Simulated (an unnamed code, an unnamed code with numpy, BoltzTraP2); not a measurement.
# Strain and the band edges of HgGeS2 (invented, CuAu-ordered zincblende type)

What does a small strain do to the gap and valleys of HgGeS2 (invented, CuAu-ordered zincblende type)? The cell was relaxed beforehand at this level; its volume lies 40.5 % over that of the starting entry.

Method: DFT PBE, scalar-relativistic, plane waves, PAW, in the unnamed code.

This is a report of a sequence of runs, with most program output left out.

### Step 1. The structure

Symmetry: P-4m2, No. 115, tetragonal system. Conventional cell: a = 4.303 Å, b = 4.303 Å, c = 5.987 Å, α = 90.00°, β = 90.00°, γ = 90.00°. Nearest to Hg lie 4 S at 2.61 Å. Nearest to Ge lie 4 S at 2.64 Å. Nearest to S lie 2 Hg at 2.61 Å and 2 Ge at 2.64 Å. Farther neighbours and most contacts between anions are not listed.

### Step 2. Tighter thresholds

The runs that follow take small differences, which need a base closer to rest than an ordinary relaxation gives.

input.yaml reads:

```yaml
crystal:
  lattice:
    - [4.3030045636, 0.0, 0.0]
    - [0.0, 4.3030045636, 0.0]
    - [0.0, 0.0, 5.9867007593]
  atoms:
    - { symbol: Hg, position: [0.0, 0.0, 0.0] }
    - { symbol: Ge, position: [0.5, 0.5, 0.5] }
    - { symbol: S, position: [0.0, 0.5, 0.2457247746] }
    - { symbol: S, position: [0.5, 0.0, 0.7542752254] }
kpoints:
  mp_grid: { grid: [8, 8, 6] }
hamiltonian:
  xc: pbe
scf:
  occupations: { method: gaussian, width: 0.01 }
output:
  forces: true
  stress: true
  eigenvalues: true
relax:
  adjacent_minimum: "off"
  f_tol: 0.001
  max_steps: 60
  cell: { stress_tol: 0.01 }
```

On the command line:

```bash
$ dft run input.yaml --threads 2 --pin off --max-ram 5120MiB --backend cpu --events-out ev --progress --plain --runs-dir out
```

Run time: 38 s. Hardware: 2 threads of Arm Neoverse V2, shared host; peak memory 0.46 GiB; 75 s of CPU time.

Relaxation path:

```tsv
step	energy less that of the first step (eV)	largest force component (eV/Å)	pressure (GPa)	volume (Å³)
1	0.0000	0.0041	-0.01	110.85
2	0.0000	0.0005	0.00	110.83
3	0.0000	0.0018	0.01	110.82
4	0.0000	0.0006	0.00	110.83
5*	0.0000	0.0006	0.00	110.83
```

Relaxation steps marked * repeat the geometry before them on a plane-wave basis chosen anew for their cell, so energy and pressure can jump there.

Forces are held to the 8 operations that the run works with; a distortion that breaks them can't arise in this run.

```tsv
conventional cell, symmetrised	before	after	change
a (Å)	4.303	4.298	-0.1 %
b (Å)	4.303	4.298	-0.1 %
c (Å)	5.987	5.999	+0.2 %
volume (Å³/atom)	27.71	27.71	-0.0 %
```

Numbers from this step:

| Property | Result |
| --- | --- |
| free energy | -19912.7224 eV |
| pressure | 0.001990 GPa |
| energy per atom | -4978.1806 eV |
| volume per atom | 27.71 Å³ |
| VBM k | -0.5, -0.5, -0.5 |
| CBM k | 0, -0.5, -0.5 |
| gap on the ground-state mesh | 0.06080 eV |
| direct gap on the ground-state mesh | 1.055 eV |

### Step 3. Effective masses

The curvature is taken from levels at small steps around each extremum, in 13 directions and at two step lengths.

input.yaml reads:

```yaml
crystal:
  lattice:
    - [4.2982356859, 0.0, 0.0]
    - [0.0, 4.2982356859, 0.0]
    - [0.0, 0.0, 5.9991186084]
  atoms:
    - { symbol: Hg, position: [0.0, 0.0, 0.0] }
    - { symbol: Ge, position: [0.5, 0.5, 0.5] }
    - { symbol: S, position: [0.0, 0.5, 0.2455688788] }
    - { symbol: S, position: [0.5, 0.0, 0.7544311212] }
kpoints:
  mp_grid: { grid: [8, 8, 6] }
hamiltonian:
  xc: pbe
scf:
  occupations: { method: gaussian, width: 0.01 }
  n_extra_bands: 10
output:
  eigenvalues: true
  eigenstates:
    kpoints:
      - [0.0, -0.5, -0.5]
      - [0.005472684, -0.5, -0.5]
      - [0.0, -0.494527316, -0.5]
      - [0.0, -0.5, -0.492361685]
      - [0.003869772, -0.496130228, -0.5]
      - [0.003869772, -0.503869772, -0.5]
      - [0.003869772, -0.5, -0.494598896]
      - [0.003869772, -0.5, -0.505401104]
      [... 257 more points cut here ...]
checkpoint:
  read: start.run
  write: ck
  compress: false
  write_wavefunctions: false
  write_every: 100000
```

Run time: 38 s. Hardware: 2 threads; peak memory 0.68 GiB; 76 s of CPU time.

This step gave:

```yaml
free_energy: -19912.7225 eV
gap: 0.0608 eV
least_direct_gap_at_the_extrema: 1.055 eV
```

Principal masses from central differences at 0.008 and 0.03 1/Å; none where several bands meet, where no mass tensor could be fitted or where the gap at the point is too small for a parabola. Band extrema:

```tsv
band	point	k1	k2	k3	valleys in the zone	degeneracy	E - E_VBM (eV)	direct gap there (eV)	m1 (m_e)	m2 (m_e)	m3 (m_e)	DOS mass of one valley (m_e)	conductivity mass (m_e)	non-parabolicity (1/eV)
conduction	R	0	-0.5	-0.5	2	1	0.0608	1.985	0.191	0.24	0.677	0.315	0.276	-
conduction	Z	0	0	-0.5	1	1	0.3932	1.055	0.671	0.671	1.17	0.807	0.782	-
conduction	M	-0.5	-0.5	0	1	2	1.046	1.409	-	-	-	-	-	-
valence	A	-0.5	-0.5	-0.5	1	1	0	2.446	0.957	0.957	1.11	1	1	-
valence	(0.27,-0.5,0)	0.2738	-0.5	0	4	1	-0.2241	1.702	0.756	0.995	16	2.29	1.26	-
```

The refined gap is 0.061 eV, within a few meV of the value on the ground-state mesh. Spin–orbit coupling is left out, and with these heavy atoms it can move the edges and change the masses.

### Step 4. Strained cell: uniform, +0.5 %

Uniform scaling of the cell gives the volume potentials and the stiffness against it.

The cell differs from the one that the last finished run ended in (a 4.298 → 4.320 Å, b 4.298 → 4.320 Å, c 5.999 → 6.029 Å).

input.yaml reads:

```yaml
crystal:
  lattice:
    - [4.3197268644, 0.0, 0.0]
    - [0.0, 4.3197268644, 0.0]
    - [0.0, 0.0, 6.0291142014]
  atoms:
    - { symbol: Hg, position: [0.0, 0.0, 0.0] }
    - { symbol: Ge, position: [0.5, 0.5, 0.5] }
    - { symbol: S, position: [0.0, 0.5, 0.2455688788] }
    - { symbol: S, position: [0.5, 0.0, 0.7544311212] }
kpoints:
  mp_grid: { grid: [6, 6, 6] }
hamiltonian:
  xc: pbe
scf:
  occupations: { method: gaussian, width: 0.01 }
  n_extra_bands: 7
output:
  forces: true
  stress: true
  eigenvalues: true
  eigenstates:
    kpoints: [[0.0, 0.5, 0.5], [0.5, 0.0, 0.5], [0.0, 0.0, 0.5], [0.5, 0.5, 0.5]]
  write_potential: true
  volumetric_format: npy
relax:
  adjacent_minimum: "off"
  f_tol: 0.002
  max_steps: 30
```

Run time: 12 s. Hardware: 2 threads; peak memory 0.42 GiB.

No atom moved by 0.005 Å in the relaxation.

From the run's Fermi level; bands 1 to 23 are filled. Levels at the listed points:

```tsv
k1	k2	k3	band 21 (eV)	band 22 (eV)	band 23 (eV)	band 24 (eV)	band 25 (eV)	band 26 (eV)
0	0.5	0.5	-2.114	-1.963	-1.91	0.039	2.534	2.805
0.5	0	0.5	-2.114	-1.963	-1.91	0.039	2.534	2.805
0	0	0.5	-2.212	-2.212	-0.682	0.3838	1.38	2.952
0.5	0.5	0.5	-3.774	-3.36	-0.0381	2.421	2.421	2.644
```

The pressure is -0.66 GPa.

### Step 5. Strained cell: uniform, -0.5 %

The same strain reversed: the difference of the two runs gives the linear term.

The cell differs from the one that the last finished run ended in (a 4.320 → 4.277 Å, b 4.320 → 4.277 Å, c 6.029 → 5.969 Å).

Changes to input.yaml since step 4:

```diff
@@ -2,5 +2,5 @@
   lattice:
-    - [4.3197268644, 0.0, 0.0]
-    - [0.0, 4.3197268644, 0.0]
-    - [0.0, 0.0, 6.0291142014]
+    - [4.2767445075, 0.0, 0.0]
+    - [0.0, 4.2767445075, 0.0]
+    - [0.0, 0.0, 5.9691230153]
   atoms:
```

Elapsed: 11 s, on 2 threads; peak memory 0.42 GiB; 21 s of CPU time.

Hardly anything moved in the relaxation; the energy changed by under 0.2 meV an atom.

From the run's Fermi level; bands 1 to 23 are filled. Levels at the listed points:

```tsv
k1	k2	k3	band 21 (eV)	band 22 (eV)	band 23 (eV)	band 24 (eV)	band 25 (eV)	band 26 (eV)
0	0.5	0.5	-2.207	-2.016	-1.999	0.0209	2.522	2.795
0.5	0	0.5	-2.207	-2.016	-1.999	0.0209	2.522	2.795
0	0	0.5	-2.317	-2.317	-0.7032	0.3397	1.387	2.864
0.5	0.5	0.5	-3.958	-3.532	-0.0193	2.411	2.411	2.707
```

The pressure is 0.72 GPa.

### Step 6. Strained cell: along x, +0.5 %

A stretch along x gives the potentials and stresses for that axis.

The cell differs from the one that the last finished run ended in (a 4.277 → 4.320 Å, b 4.277 → 4.298 Å, c 5.969 → 5.999 Å).

Changes to input.yaml since step 5:

```diff
@@ -2,5 +2,5 @@
   lattice:
-    - [4.2767445075, 0.0, 0.0]
-    - [0.0, 4.2767445075, 0.0]
-    - [0.0, 0.0, 5.9691230153]
+    - [4.3197268644, 0.0, 0.0]
+    - [0.0, 4.2982356859, 0.0]
+    - [0.0, 0.0, 5.9991186084]
   atoms:
```

The job ended after 32 s (2 threads; peak memory 0.47 GiB; 64 s of CPU time).

No atom moved by 0.005 Å in the relaxation.

From the run's Fermi level; bands 1 to 23 are filled. Levels at the listed points:

```tsv
k1	k2	k3	band 21 (eV)	band 22 (eV)	band 23 (eV)	band 24 (eV)	band 25 (eV)	band 26 (eV)
0	0.5	0.5	-2.146	-2.001	-1.957	0.026	2.526	2.808
0.5	0	0.5	-2.133	-1.967	-1.931	0.0438	2.532	2.799
0	0	0.5	-2.268	-2.234	-0.6928	0.3699	1.373	2.919
0.5	0.5	0.5	-3.829	-3.416	-0.026	2.42	2.431	2.668
```

### Step 7. Strained cell: along x, -0.5 %

The cell differs from the one that the last finished run ended in (a 4.320 → 4.277 Å).

Changes to input.yaml since step 6:

```diff
@@ -2,3 +2,3 @@
   lattice:
-    - [4.3197268644, 0.0, 0.0]
+    - [4.2767445075, 0.0, 0.0]
     - [0.0, 4.2982356859, 0.0]
```

Wall time 32 s (2 threads); peak memory 0.47 GiB; 63 s of CPU time.

No atom moved by 0.005 Å in the relaxation.

From the run's Fermi level; bands 1 to 23 are filled. Levels at the listed points:

```tsv
k1	k2	k3	band 21 (eV)	band 22 (eV)	band 23 (eV)	band 24 (eV)	band 25 (eV)	band 26 (eV)
0	0.5	0.5	-2.167	-1.97	-1.941	0.0436	2.539	2.803
0.5	0	0.5	-2.178	-2.005	-1.968	0.0243	2.534	2.809
0	0	0.5	-2.285	-2.251	-0.684	0.3654	1.401	2.907
0.5	0.5	0.5	-3.879	-3.466	-0.0243	2.409	2.423	2.692
```

### Step 8. Strained cell: along z, +0.5 %

A stretch along z gives the potentials and stresses for that axis.

The cell differs from the one that the last finished run ended in (a 4.277 → 4.298 Å, c 5.999 → 6.029 Å).

Changes to input.yaml since step 7:

```diff
@@ -2,5 +2,5 @@
   lattice:
-    - [4.2767445075, 0.0, 0.0]
+    - [4.2982356859, 0.0, 0.0]
     - [0.0, 4.2982356859, 0.0]
-    - [0.0, 0.0, 5.9991186084]
+    - [0.0, 0.0, 6.0291142014]
   atoms:
```

It took 12 s on 2 threads; peak memory 0.42 GiB.

From the run's Fermi level; bands 1 to 23 are filled. Levels at the listed points:

```tsv
k1	k2	k3	band 21 (eV)	band 22 (eV)	band 23 (eV)	band 24 (eV)	band 25 (eV)	band 26 (eV)
0	0.5	0.5	-2.147	-1.967	-1.92	0.0371	2.542	2.808
0.5	0	0.5	-2.147	-1.967	-1.92	0.0371	2.542	2.808
0	0	0.5	-2.229	-2.229	-0.6742	0.3798	1.406	2.939
0.5	0.5	0.5	-3.824	-3.411	-0.0362	2.413	2.413	2.667
```

### Step 9. Strained cell: along z, -0.5 %

The cell differs from the one that the last finished run ended in (c 6.029 → 5.969 Å).

Changes to input.yaml since step 8:

```diff
@@ -4,3 +4,3 @@
     - [0.0, 4.2982356859, 0.0]
-    - [0.0, 0.0, 6.0291142014]
+    - [0.0, 0.0, 5.9691230153]
   atoms:
```

Elapsed: 11 s, on 2 threads; peak memory 0.42 GiB.

From the run's Fermi level; bands 1 to 23 are filled. Levels at the listed points:

```tsv
k1	k2	k3	band 21 (eV)	band 22 (eV)	band 23 (eV)	band 24 (eV)	band 25 (eV)	band 26 (eV)
0	0.5	0.5	-2.173	-2.013	-1.988	0.0224	2.515	2.794
0.5	0	0.5	-2.173	-2.013	-1.988	0.0224	2.515	2.794
0	0	0.5	-2.299	-2.299	-0.7117	0.3456	1.359	2.878
0.5	0.5	0.5	-3.907	-3.481	-0.0209	2.422	2.422	2.683
```

### Step 10. Deformation potentials

Levels of different cells share no zero. Differences between bands need none; single edges are taken against the potential at the nuclei and a deep semicore band.

This step: DFT PBE, scalar-relativistic, plane waves, PAW (unnamed code with numpy post-processing).

Numbers from this step:

| Property | Result |
| --- | --- |
| modulus for uniform scaling (Voigt) | 45.8 GPa |
| conduction volume potential | -3.74 eV, from the deepest semicore band |
| valence volume potential | -4.969 eV, from the deepest semicore band |
| longitudinal constants | 57.2, 57.2, 50 GPa, along x, y and z of the run's Cartesian frame, ions relaxed |
| effective acoustic potentials | 4.47, 6.27 eV, electrons and holes, as the scattering model takes them: the volume part, with a shear part where a uniaxial potential or b and d were obtained; below cubic symmetry the r.m.s. over the strain directions that were run, each counted once |
| bulk modulus | 45.6 GPa |
| volume deformation potential of the gap | 1.229 eV, dE_gap/dlnV |
| pressure coefficient of the gap | -33.6 meV/GPa |

Central differences at +-0.005; hydro per unit volume strain; mean over a degenerate set; potential at the nuclei: smooth potential under a Gaussian of 0.2 Å, mean over atoms; neither reference gives absolute potentials. Deformation, by row:

```tsv
strain	band	point	kx (Å⁻¹)	ky (Å⁻¹)	kz (Å⁻¹)	dE/d(strain), from the electrostatic potential at the nuclei (eV)	the same from the deepest semicore band (eV)	lowest branch less the mean (eV)	highest branch less the mean (eV)
hydro	conduction	R	0	-0.731	-0.524	-2.424	-3.74	-	-
hydro	conduction	Z	0	0	-0.524	-1.557	-2.873	-	-
hydro	valence	A	-0.731	-0.731	-0.524	-3.653	-4.969	-	-
xx	conduction	R	0	-0.731	-0.524	-3.738	-4.884	-	-
xx	conduction	R	-0.731	0	-0.524	-0.022	-1.168	-	-
xx	conduction	Z	0	0	-0.524	-1.523	-2.669	-	-
xx	valence	A	-0.731	-0.731	-0.524	-2.131	-3.277	-	-
zz	conduction	R	0	-0.731	-0.524	-3.588	-5.238	-	-
zz	conduction	Z	0	0	-0.524	-1.643	-3.294	-	-
zz	valence	A	-0.731	-0.731	-0.524	-6.592	-8.243	-	-
```

One per cent more volume, by uniform scaling, moves the gap of 0.06 eV by +12 meV.

### Step 11. What came out

```
modulus for uniform scaling (Voigt)     : 45.8 GPa
conduction volume potential             : -3.74 eV, from the deepest semicore band
valence volume potential                : -4.969 eV, from the deepest semicore band
longitudinal constants                  : 57.2, 57.2, 50 GPa, along x, y and z of the run's Cartesian frame, ions relaxed
effective acoustic potentials           : 4.47, 6.27 eV, electrons and holes, as the scattering model takes them: the volume part, with a shear part where a uniaxial potential or b and d were obtained; below cubic symmetry the r.m.s. over the strain directions that were run, each counted once
bulk modulus                            : 45.6 GPa
volume deformation potential of the gap : 1.229 eV, dE_gap/dlnV
pressure coefficient of the gap         : -33.6 meV/GPa
```

The gap changes by 1.23 eV per unit of uniform volume strain, and by -34 meV per GPa of hydrostatic pressure. Uniform shrinking of the cell narrows the gap. Pressure strains the axes unevenly, so the pressure coefficient follows from the strain along each axis and is not the volume potential over the bulk modulus. Differences between bands need no reference. Shifts of a single edge depend on the reference, and neither one used here is absolute. Spin–orbit coupling is left out, which can shift and split bands of the heavier elements. The structure was built on a prototype and is not known to exist; its stability against other structures was not tested. Below cubic symmetry pressure strains the axes unequally, so the pressure coefficient is built from the potentials along the axes and differs from −a/B.

[Launcher and loader lines and one remark on files are left out of these logs.]

[Logs are printed without paths, hosts, clocks, repeated set-up lines and the standing remarks that a program may print on its own settings, such as how far it seeks lower states.]

[Hosts, paths, dates, database ids (printed as entryN), source tags and the programs' standing remarks are cut or masked in the printed files.]
